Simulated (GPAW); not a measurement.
## As K-edge XANES of zinc-blende (AlAs)₁₋ₓ(InAs)ₓ at x = 0.875

Aim: the As K edge in zinc-blende (AlAs)₁₋ₓ(InAs)ₓ at x = 0.875, one member of a composition series.

Method: X-ray absorption from dipole matrix elements to empty bands, plane-wave PAW LDA, in GPAW 26.7.0.

## Step 1: The structure

The cell holds 16 atoms: 7 In, 8 As and 1 Al. Cell: a = 8.497 Å, b = 8.497 Å, c = 8.497 Å, α = 60.0°, β = 60.0°, γ = 60.0°. 16-atom zinc-blende cell, 7 of 8 Al sites taken by In at random, lattice constants typed for the ends and interpolated (Vegard).

## Step 2: Relaxation

The cell was built by hand, so its atoms are relaxed first: near-edge features follow bond lengths closely.

relax.py reads:

```python
import numpy as np
from ase import Atoms
from ase.parallel import parprint, paropen
from gpaw import GPAW, PW, FermiDirac, Mixer, MixerDif, setup_paths
from ase.optimize import BFGS

atoms = Atoms('InAsInAsInAsAlAsInAsInAsInAsInAs',
    cell=[[0, 6.008375, 6.008375],
     [6.008375, 0, 6.008375],
     [6.008375, 6.008375, 0]],
    scaled_positions=[[0.001245, 0.998127, 0.997101],
     [0.125344, 0.124888, 0.11999],
     [0.002015, 0.000745, 0.501771],
     [0.125286, 0.125264, 0.62458],
     [0.999471, 0.499362, 0.999971],
     [0.127479, 0.627846, 0.126799],
     [0.000133, 0.497032, 0.499741],
     [0.124169, 0.6233, 0.624749],
     [0.500285, 0.002446, 0.001753],
     [0.622941, 0.126537, 0.126087],
     [0.499808, 0.999146, 0.497756],
     [0.624701, 0.123038, 0.6261],
     [0.500672, 0.502323, 0.998144],
     [0.624909, 0.627594, 0.123325],
     [0.499026, 0.495838, 0.5033],
     [0.623617, 0.625119, 0.625686]],
    pbc=True)
atoms.calc = GPAW(legacy_gpaw=True, mode=PW(400, force_complex_dtype=True), xc='LDA', setups={},
    kpts={'size': (3, 3, 3), 'gamma': True}, occupations=FermiDirac(0.08),
    charge=0, mixer=Mixer(0.1, 5, 50), maxiter=150,
    convergence={'density': 0.0001, 'eigenstates': 1e-6}, txt='relax.txt')
steps = []
opt = BFGS(atoms, logfile='-')
opt.attach(lambda: steps.append([atoms.get_potential_energy(), float(np.linalg.norm(atoms.get_forces(), axis=1).max())]))
done = opt.run(fmax=0.05, steps=30)
out = dict(done=bool(done), steps=steps, frac=atoms.get_scaled_positions().tolist())
import json
with paropen('out.json', 'w') as f:
    json.dump(out, f)
```

Started as:

```bash
$ OMP_NUM_THREADS=1 mpirun -n 4 gpaw python relax.py
```

Numbers of over 12 decimals in the logs are rounded to 6 here.

What it wrote:

```text
Input parameters:
  convergence: {density: 0.0001,
                eigenstates: 1e-06}
  kpts: {gamma: True,
         size: (3, 3, 3)}
  maxiter: 150
  mixer: {backend: pulay,
          beta: 0.1,
          method: separate,
          nmaxold: 5,
          weight: 50}
  mode: {ecut: 400.0,
         force_complex_dtype: True,
         name: pw}
  occupations: {fixmagmom: False,
                name: fermi-dirac,
[...]
Forces in eV/Ang:
[...]
14 In    0.03636   -0.00044    0.01453
 15 As    0.02925   -0.01531   -0.02065
Step     Time          Energy          fmax
BFGS:    0 02:14:17      -73.876059        0.992727
BFGS:    1 02:14:52      -73.933668        0.862567
BFGS:    2 02:15:39      -74.086250        0.148114
BFGS:    3 02:15:59      -74.088269        0.137582
BFGS:    4 02:16:32      -74.091552        0.072976
BFGS:    5 02:16:52      -74.092515        0.039154
[key lines of the parts left out:]
Converged after 4 iterations.
Dipole moment: (-22.523247, -25.275055, -25.350125) |e|*Ang
Free energy:    -74.092515
Fermi level: 4.53426
```

The job ended after 3.8 min (4 MPI ranks of Arm Neoverse V2, shared host; peak memory 0.38 GiB; 15 min of CPU time).

In 5 steps the energy fell by 216 meV (energies extrapolated to zero smearing) and the largest force to 0.039 eV/Å. Atom 16 (As; the text counts from 1, the script from 0) is among those that moved most, by 0.11 Å.

## Step 3: Ground state of the crystal

A plain self-consistent run shows whether there is a gap, which decides the set-up of the core-hole run.

scf.py reads:

```python
import numpy as np
from ase import Atoms
from ase.parallel import parprint, paropen
from gpaw import GPAW, PW, FermiDirac, Mixer, MixerDif, setup_paths
from gpaw.test import gen
setup_paths.insert(0, '.')
gen('As', name='nch1s', xcname='LDA', corehole=(1, 0, 0), write_xml=True)
from gpaw.mpi import world
world.barrier()

atoms = Atoms('InAsInAsInAsAlAsInAsInAsInAsInAs',
    cell=[[0, 6.008375, 6.008375],
     [6.008375, 0, 6.008375],
     [6.008375, 6.008375, 0]],
    scaled_positions=[[0.0001499, 0.9990782, 0.998639],
     [0.1246203, 0.1251092, 0.1238602],
     [0.0015102, 0.9992305, 0.4991284],
     [0.1207464, 0.1394582, 0.619177],
     [0.0006591, 0.5005762, 0.9999524],
     [0.1208304, 0.6196913, 0.1397846],
     [0.9992527, 0.4998401, 0.5001416],
     [0.1193865, 0.6197488, 0.6203527],
     [0.4994058, 0.0013658, 0.0006262],
     [0.624697, 0.1269114, 0.1244928],
     [0.5002959, 0.9986752, 0.4998829],
     [0.6259361, 0.1227168, 0.625641],
     [0.5004985, 0.5025587, 0.9988011],
     [0.6250968, 0.6263371, 0.125752],
     [0.4988335, 0.4979673, 0.5012583],
     [0.639221, 0.6192791, 0.619392]],
    pbc=True)
atoms.calc = calc = GPAW(legacy_gpaw=True, mode=PW(400, force_complex_dtype=True), xc='LDA', setups={1: 'nch1s'},
    kpts={'size': (2, 2, 2), 'gamma': True}, occupations=FermiDirac(0.05),
    charge=0, mixer=Mixer(0.1, 5, 50), maxiter=150,
    convergence={'density': 0.0001, 'eigenstates': 1e-6}, txt='scf.txt')
energy = atoms.get_potential_energy() + calc.get_reference_energy()
ef = calc.get_fermi_level()
out = dict(energy=energy, fermi=ef, forces=atoms.get_forces().tolist())
parprint(f'all-electron energy {energy:.4f} eV, Fermi level {ef:.4f} eV')
ev = np.array([[calc.get_eigenvalues(k, s) for k in range(len(calc.get_ibz_k_points()))] for s in range(calc.get_number_of_spins())])
out['homo'], out['lumo'], out['counts'] = ev[ev < ef].max(), ev[ev > ef].min(), sorted(set((ev < ef).sum((0, 2)).tolist()))
out['filled'] = (ev[:, 0] < ef).sum(1).tolist()
import json
with paropen('out.json', 'w') as f:
    json.dump(out, f)
```

Started as:

```bash
$ OMP_NUM_THREADS=1 mpirun -n 4 gpaw python scf.py
```

What it wrote:

```text
Input parameters:
  convergence: {density: 0.0001,
                eigenstates: 1e-06}
  kpts: {gamma: True,
         size: (2, 2, 2)}
  maxiter: 150
  mixer: {backend: pulay,
          beta: 0.1,
          method: separate,
          nmaxold: 5,
          weight: 50}
  mode: {ecut: 400.0,
         force_complex_dtype: True,
         name: pw}
  occupations: {fixmagmom: False,
                name: fermi-dirac,
                width: 0.05}
  setups: {1: nch1s}

Initialize ...

[... PAW data sets ...]

Reference energy: -1616777.716841  # eV

Spin-paired calculation

[... convergence settings ...]
Symmetries present (total): 1
  [... symmetry matrices ...]

8 k-points: 2 x 2 x 2 Monkhorst-Pack grid + [1/4,1/4,1/4]
8 k-points in the irreducible part of the Brillouin zone
       k-points in crystal coordinates                weights
   0:     0.00000000    0.00000000    0.00000000          1/8
   1:     0.00000000    0.00000000    0.50000000          1/8
   2:     0.00000000    0.50000000    0.00000000          1/8
   3:     0.00000000    0.50000000    0.50000000          1/8
   4:     0.50000000    0.00000000    0.00000000          1/8
   5:     0.50000000    0.00000000    0.50000000          1/8
   6:     0.50000000    0.50000000    0.00000000          1/8
   7:     0.50000000    0.50000000    0.50000000          1/8

Wave functions: Plane wave expansion
  Cutoff energy: 400.000 eV
  Number of coefficients (min, max): 7823, 7880
  Pulay-stress correction: 0.000000 eV/Ang^3 (de/decut=0.000000)
  Using FFTW library
  Wavefunction extrapolation:
    Improved wavefunction reuse through dual PAW basis

Occupation numbers: Fermi-Dirac:
  width: 0.0500  # eV

Eigensolver
   Davidson(niter=2)

Densities:
  Coarse grid: 40*40*40 grid
  Fine grid: 80*80*80 grid
  Total Charge: 0.000000

Density mixing:
  Method: separate
  Backend: pulay
  Linear mixing parameter: 0.1
  old densities: 5
  Width of damping distribution: 1.1
  Damping of long wavelength oscillations: 50

[... Hamiltonian set-up ...]
Number of atoms: 16
Number of atomic orbitals: 99
Number of bands in calculation: 85
Number of valence electrons: 134
Bands to converge: occupied

... initialized

Initializing position-dependent things.

Density initialized from atomic densities
Creating initial wave functions:
  85 bands from LCAO basis set

                          Al
                                In
                             As
                                  In
                    As
                        In             In
                      As
                              In
             As            As
                                In
                  As
        In          As

           As

Atomic positions and initial magnetic moments

Positions:
   0 In    12.003034    6.001098    6.003737    ( 0.0000,  0.0000,  0.0000)
   1 As     1.495902    1.492964    1.500468    ( 0.0000,  0.0000,  0.0000)
   2 In     9.002702    3.008024    6.012825    ( 0.0000,  0.0000,  0.0000)
   3 As     4.558165    4.445737    1.563407    ( 0.0000,  0.0000,  0.0000)
   4 In     9.015739    6.012049    3.011610    ( 0.0000,  0.0000,  0.0000)
   5 As     4.563216    1.565873    4.449332    ( 0.0000,  0.0000,  0.0000)
   6 Al     6.008265    9.008923    9.007112    ( 0.0000,  0.0000,  0.0000)
[...]
13 As     4.518833    4.511381    7.519084    ( 0.0000,  0.0000,  0.0000)
  14 In     6.003722    6.008927    5.989153    ( 0.0000,  0.0000,  0.0000)
  15 As     7.442400    7.562219    7.561541    ( 0.0000,  0.0000,  0.0000)

Unit cell:
           periodic     x           y           z      points  spacing
  1. axis:    yes    0.000000    6.008375    6.008375    40     0.1734
  2. axis:    yes    6.008375    0.000000    6.008375    40     0.1734
  3. axis:    yes    6.008375    6.008375    0.000000    40     0.1734

  Lengths:   8.497125   8.497125   8.497125
  Angles:   60.000000  60.000000  60.000000

Effective grid spacing dv^(1/3) = 0.1893

iter:   1   -75.323262
iter:   2   -74.506834   -2.09  -1.12
iter:   3   -73.219912   -1.69  -1.19
iter:   4   -73.148598   -3.06  -1.55
iter:   5   -73.120037   -3.02  -1.71
iter:   6   -73.094955c  -3.28  -2.26
iter:   7   -73.089911c  -4.35  -2.48
iter:   8   -73.089655c  -4.86  -2.79
iter:   9   -73.089146c  -4.67  -2.97
iter:  10   -73.088988c  -6.05c -3.37
iter:  11   -73.088955c  -5.70  -3.61
iter:  12   -73.088923c  -6.28c -3.57
iter:  13   -73.088914c  -7.10c -4.01c

Converged after 13 iterations.

Dipole moment: (-22.380286, -25.121280, -25.196317) |e|*Ang

Energy contributions relative to reference atoms: (reference = -1616777.716841)

Kinetic:       +192.759836
Potential:     -177.577753
External:        +0.000000
XC:             -90.319202
Entropy (-ST):   -0.024375
Local:           +2.060392
SIC:             +0.000000
--------------------------
Free energy:    -73.101101
Extrapolated:   -73.088914

Showing only first 2 kpts
 Kpt  Band  Eigenvalues  Occupancy
  0    65      4.48258    1.34663
  0    66      4.48358    1.33778
  0    67      4.48441    1.33044
  0    68      5.33694    0.00000

  1    65      4.00266    1.99993
  1    66      4.00692    1.99993
  1    67      5.62551    0.00000
  1    68      5.74862    0.00000

Fermi level: 4.51874

No gap
No difference between direct/indirect transitions

Forces in eV/Ang:
  0 In   -0.03059    0.00461    0.00601
  1 As    0.00903   -0.00084   -0.00182
  2 In    0.01092    0.04157   -0.00424
  3 As    0.00844   -0.01231    0.00084
  4 In   -0.00906   -0.01338    0.02986
  5 As    0.01782    0.00590    0.00100
  6 Al   -0.00908    0.00822    0.00720
[...]
13 As   -0.01910    0.00023   -0.01472
 14 In    0.04630   -0.00087    0.01726
 15 As   -0.00168    0.01597    0.01147
Scalar-relativistic atomic LDA calculation for As (Arsenic, Z=33)
Core hole in 1s state (1s occupation: 2.0)
600 radial gridpoints.
|------------------------------------------------|
|------------------------------------------------|
[... the atom generator's iteration count ...]

Energy contributions:
-------------------------
Kinetic:    +2298.810624
XC:           -80.495842
Potential:  -4475.454781
-------------------------
Total:      -2257.139999

state      eigenvalue         ekin         rmax
-----------------------------------------------
1s^2.0 :  -429.649646   549.714764        0.030
2s^2.0 :   -54.524652   106.313752        0.170
2p^6.0 :   -47.885737   103.662753        0.136
3s^2.0 :    -6.960589    24.669262        0.522
3p^6.0 :    -4.903404    22.221985        0.521
3d^10.0:    -1.502997    17.049353        0.475
4s^2.0 :    -0.539904     3.098002        1.606
4p^3.0 :    -0.196323     1.805704        1.971
-----------------------------------------------
(units: Bohr and Hartree)

Generating PAW setup
Kinetic energy of the core from tauc = 2313.918695
Cutoffs:
rc(s)=2.000
rc(p)=2.000
rc(d)=2.000
rc(vbar)=1.800
rc(comp)=2.000
rc(nct)=2.000

Kinetic energy of the core states: 2287.197508
Charge: 0.0
Core electrons: 28.0
Valence electrons: 5.0
Pseudo-core charge: 1.220635
Shape function alpha=2.500
Pseudo-electron charge 6.693983
state    eigenvalue         norm
--------------------------------
4s(2) :    -0.539904     1.201804
*s    :     0.460096
4p(3) :    -0.196323     1.023247
*p    :     0.803677
*d    :     0.000000
--------------------------------

Diagonalizing with gridspacing h=0.050

state   all-electron     PAW
-------------------------------
4s:      -0.539904    -0.540221
4p:      -0.196323    -0.196570
*d:                    0.036990
*f:                    0.071517
-------------------------------
all-electron energy -1616850.8058 eV, Fermi level 4.5187 eV
```

The job ended after 36 s (4 MPI ranks; peak memory 0.36 GiB; 2.4 min of CPU time).

The mesh shows no gap, so the system is treated as a metal and the core electron is put at the Fermi level (neutral cell).

## Step 4: Cell without a hole, the energy reference

The photon energy needs a difference of total energies, so the cell and mesh of the coming hole run are first run without a hole.

Edit scf.py of step 3 so:

```diff
@@ -32,3 +32,3 @@
 atoms.calc = calc = GPAW(legacy_gpaw=True, mode=PW(400, force_complex_dtype=True), xc='LDA', setups={1: 'nch1s'},
-    kpts={'size': (2, 2, 2), 'gamma': True}, occupations=FermiDirac(0.05),
+    kpts={'size': (3, 3, 3), 'gamma': True}, occupations=FermiDirac(0.1),
     charge=0, mixer=Mixer(0.1, 5, 50), maxiter=150,
```

What it wrote:

```text
Input parameters:
  convergence: {density: 0.0001,
                eigenstates: 1e-06}
  kpts: {gamma: True,
         size: (3, 3, 3)}
  maxiter: 150
  mixer: {backend: pulay,
          beta: 0.1,
          method: separate,
          nmaxold: 5,
          weight: 50}
  mode: {ecut: 400.0,
         force_complex_dtype: True,
         name: pw}
  occupations: {fixmagmom: False,
                name: fermi-dirac,
[...]
4s(2) :    -0.539904     1.201804
*s    :     0.460096
4p(3) :    -0.196323     1.023247
*p    :     0.803677
*d    :     0.000000
--------------------------------

Diagonalizing with gridspacing h=0.050

state   all-electron     PAW
-------------------------------
4s:      -0.539904    -0.540221
4p:      -0.196323    -0.196570
*d:                    0.036990
*f:                    0.071517
-------------------------------
all-electron energy -1616851.8014 eV, Fermi level 4.5788 eV
[key lines of the parts left out:]
Converged after 13 iterations.
Dipole moment: (-22.524176, -25.277187, -25.352141) |e|*Ang
Free energy:    -74.097254
Fermi level: 4.57878
```

Elapsed: 69 s, on 4 MPI ranks; peak memory 0.38 GiB.

Reference energy: -1616851.801 eV with the cores included.

(Part 1 of 3 ends here.)

[Banner, clock and machine lines of the logs are left out without a mark of their own.]

[Logs are printed without paths, hosts, clocks, repeated set-up lines and the standing remarks that a program may print on its own settings, such as how far it seeks lower states.]

[Hosts, paths, dates, database ids (printed as entryN), source tags and the programs' standing remarks are cut or masked in the printed files.]

[Lists of maxima count a maximum above −3 eV only where it reaches 4 % of the highest in the window and stands out from its surroundings by 2 % of it (1.5 % where it reaches 55 %); shoulders and weaker maxima are passed over, and of the rest the first, up to two pre-edge ones and the few strongest are named.]
